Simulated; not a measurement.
# Simulated STM of Fe(100)-(2x1)-In, bridge site, part 3 of 3

Aim: Tersoff-Hamann images and vacuum spectra of Fe(100)-(2x1)-In, bridge site.

Plane-wave DFT, PBE, built-in PAW (the session's first sound run).

So far, work function, upper face (eV): step 2 (relaxing the slab, PBE) 4.07; step 3 (images and spectra, PBE) 4.07; step 4 (another functional: hamiltonian.xc = "lda") 4.36; step 5 (another functional: hamiltonian.xc = "r2scan") 4.18.

## (7) The same run with other settings: crystal.symmetry = {"detect": false} (continued)

Tip height over the top atom over a1 and a2. Constant current at the density 1.376e-04 e/Å^3, sample bias -0.4 V.

Values in Å, 12 rows by 16 columns, each cell a mean:
```
3.00 3.13 3.23 3.28 3.30 3.28 3.21 3.11 2.94 2.74 2.50 2.24 2.13 2.29 2.54 2.78
2.99 3.13 3.22 3.28 3.30 3.27 3.21 3.11 2.94 2.73 2.49 2.24 2.12 2.28 2.53 2.77
2.98 3.12 3.22 3.27 3.29 3.26 3.20 3.10 2.93 2.73 2.48 2.22 2.10 2.26 2.52 2.76
2.97 3.11 3.21 3.26 3.28 3.26 3.19 3.09 2.92 2.71 2.46 2.21 2.09 2.25 2.51 2.75
2.97 3.10 3.20 3.26 3.28 3.25 3.19 3.09 2.91 2.70 2.45 2.19 2.07 2.24 2.50 2.74
2.96 3.10 3.20 3.25 3.27 3.25 3.18 3.08 2.91 2.70 2.45 2.19 2.07 2.23 2.49 2.74
2.96 3.10 3.20 3.26 3.27 3.25 3.19 3.08 2.91 2.70 2.45 2.19 2.07 2.23 2.50 2.74
2.97 3.11 3.20 3.26 3.28 3.25 3.19 3.09 2.91 2.71 2.46 2.20 2.08 2.24 2.50 2.75
2.98 3.12 3.21 3.27 3.29 3.26 3.20 3.10 2.92 2.72 2.47 2.22 2.10 2.26 2.52 2.76
2.99 3.13 3.22 3.28 3.29 3.27 3.21 3.11 2.93 2.73 2.49 2.23 2.11 2.27 2.53 2.77
3.00 3.13 3.23 3.28 3.30 3.28 3.21 3.11 2.94 2.74 2.50 2.24 2.12 2.28 2.54 2.78
3.00 3.13 3.23 3.29 3.30 3.28 3.22 3.12 2.94 2.74 2.50 2.25 2.13 2.29 2.54 2.78
```
Columns: a1 from 0 to 0.95; rows upwards: a2 from 0 to 0.95.

Tip height over the top atom over a1 and a2. Constant current at the density 1.128e-04 e/Å^3, sample bias -0.4 V, tip polarisation 0.4 along the up spin.

Ten even steps from '0' (2.12 Å) to '9' (3.30 Å):
```
78999999987542101245
78899999887542101245
78899999887542101245
78899999887542101245
78899999887542000245
78899999887542000245
67899999876542000245
67899999876542000245
67899999876542000245
67899999876542000245
67899999876542000245
67899999876542000245
67899999876542000245
78899999887542000245
78899999887542000245
78899999887542101245
78899999887542101245
78899999887542101245
78999999987542101245
78999999987542101245
```
Columns: a1 from 0 to 0.95; rows upwards: a2 from 0 to 0.95.

Tip height over the top atom over a1 and a2. Constant current at the density 1.568e-04 e/Å^3, sample bias +0.4 V.

Ten even steps from '_' (2.05 Å) to '@' (3.30 Å):
```
##%%@@@@@@@@@@@@@@%%##**==::..__..::==**
##%%@@@@@@@@@@@@@@%%##**==::..__..::==**
##%%@@@@@@@@@@@@@@%%##**==::..__..::==**
##%%%%@@@@@@@@@@%%%%##**==::..__..::==**
##%%%%@@@@@@@@@@%%%%##++==::..__..::==++
##%%%%@@@@@@@@@@%%%%##++==::______::==++
##%%%%@@@@@@@@@@%%%%##++==::______::==++
##%%%%@@@@@@@@@@%%%%##++==::______::==++
##%%%%@@@@@@@@@@%%%%##++==::______::==++
##%%%%@@@@@@@@@@%%%%##++==::______::==++
##%%%%@@@@@@@@@@%%%%##++==::______::==++
##%%%%@@@@@@@@@@%%%%##++==::______::==++
##%%%%@@@@@@@@@@%%%%##++==::______::==++
##%%%%@@@@@@@@@@%%%%##++==::______::==++
##%%%%@@@@@@@@@@%%%%##++==::..__..::==++
##%%%%@@@@@@@@@@%%%%##**==::..__..::==**
##%%@@@@@@@@@@@@@@%%##**==::..__..::==**
##%%@@@@@@@@@@@@@@%%##**==::..__..::==**
##%%@@@@@@@@@@@@@@%%##**==::..__..::==**
##%%@@@@@@@@@@@@@@%%##**==::..__..::==**
```
Columns: a1 from 0 to 0.95; rows upwards: a2 from 0 to 0.95.

Tip height over the top atom over a1 and a2. Constant current at the density 1.540e-04 e/Å^3, sample bias +0.4 V, tip polarisation 0.4 along the up spin.

Ten even steps from '0' (2.13 Å) to '9' (3.30 Å):
```
78999999987642101246
78999999987642101246
78899999887542101245
78899999887542101245
78899999887542000245
78899999887542000245
78899999887542000245
68899999886542000245
67899999876542000245
67899999876542000245
67899999876542000245
68899999886542000245
78899999887542000245
78899999887542000245
78899999887542000245
78899999887542101245
78899999887542101245
78999999987642101246
78999999987642101246
78999999987642101246
```
Columns: a1 from 0 to 0.95; rows upwards: a2 from 0 to 0.95.

```
                                                   quantity  this run  earlier run  difference
                             work function, upper face (eV)     4.068        4.068      1.6e-5
                             work function, lower face (eV)     3.805        3.805     -1.2e-5
                              dipole along the normal (e·Å)  -0.02398     -0.02398     -2.5e-6
                                          total moment (μB)     25.88        25.88     -1.2e-6
                             decay constant at -0.4 V (Å⁻¹)     1.093        1.093      5.4e-8
               corrugation at -0.4 V, setpoint from 3 Å (Å)     1.259        1.259     -3.0e-7
corrugation at -0.4 V, setpoint from 3 Å, polarised tip (Å)     1.180        1.180     -3.5e-7
                             decay constant at +0.4 V (Å⁻¹)     1.069        1.069      1.4e-7
               corrugation at +0.4 V, setpoint from 3 Å (Å)     1.250        1.250     -3.6e-7
```

Nothing in the table moves by 0.01 in its unit (for the dipole 0.5 % and 5e-5 e·Å).

## (8) Summary of results

| Item | Value |
| --- | --- |
| work function | 4.07 eV |
| filled states, sample bias -0.05 V, setpoint the mean density at 3 Å | corrugation 1.7 Å, highest over In |
| filled states, sample bias -0.05 V, setpoint the mean density at 5 Å | corrugation 0.58 Å, highest over In |
| filled states, sample bias -0.4 V, setpoint the mean density at 3 Å | corrugation 1.3 Å, highest over In |
| filled states, sample bias -0.4 V, setpoint the mean density at 5 Å | corrugation 0.55 Å, highest over In |
| filled states, sample bias -1.2 V, setpoint the mean density at 3 Å | corrugation 1.2 Å, highest over In |
| filled states, sample bias -1.2 V, setpoint the mean density at 5 Å | corrugation 0.53 Å, highest over In |
| empty states, sample bias +0.05 V, setpoint the mean density at 3 Å | corrugation 1.8 Å, highest over In |
| empty states, sample bias +0.05 V, setpoint the mean density at 5 Å | corrugation 0.54 Å, highest over In |
| empty states, sample bias +0.4 V, setpoint the mean density at 3 Å | corrugation 1.3 Å, highest over In |
| empty states, sample bias +0.4 V, setpoint the mean density at 5 Å | corrugation 0.47 Å, highest over In |
| empty states, sample bias +1.2 V, setpoint the mean density at 3 Å | corrugation 1.3 Å, highest over In |
| empty states, sample bias +1.2 V, setpoint the mean density at 5 Å | corrugation 0.50 Å, highest over In |

The bright spots lie over In in the filled states and over In in the empty states, with corrugations from 0.47 to 1.8 Å. Between 3 and 5 Å the density falls as exp(−2κz) with κ from 1.01 to 1.14 Å⁻¹, so the current drops by a factor of 7.6 to 9.7 per ångström. A spin-polarised tip changes the corrugation; over all biases run the largest change is from 1.7 to 1.5 Å. Windows of 0.1 eV or less hold few states of the mesh, so their images are sensitive to sampling. The Tersoff-Hamann model takes an s-wave tip and leaves out forces between tip and sample. The in-plane cell was held at the value typed in, not relaxed. The magnetic order is the one reached from the typed start; other orders were not compared. Spin-orbit coupling is left out, which matters for the bands of elements this heavy.

Measured cost of this study's runs, whether or not they are used above (InFe10, 11 atoms), all on 4 threads of Arm Neoverse V1, shared host:

| run | level | k-mesh | cutoff | wall time |
| --- | --- | --- | --- | --- |
| relaxation of atoms | PBE, spin-polarised | 5×10×1 | 420 eV | 8.7 min |
| SCF and DOS | PBE, spin-polarised | 10×20×1 | 420 eV | 14 min |
| SCF | LDA, spin-polarised | 10×20×1 | 420 eV | 20 min |
| SCF | r2SCAN, spin-polarised | 10×20×1 | 500 eV | 33 min |
| SCF (altered settings) | PBE, spin-polarised | 3×5×1 | 420 eV | 65 s |
| SCF (altered settings) | PBE, spin-polarised | 10×20×1 | 420 eV | 18 min |

[Logs are printed without paths, hosts, clocks, repeated set-up lines and the standing remarks that a program may print on its own settings, such as how far it seeks lower states.]

[Hosts, paths, dates, database ids (printed as entryN), source tags and the programs' standing remarks are cut or masked in the printed files.]
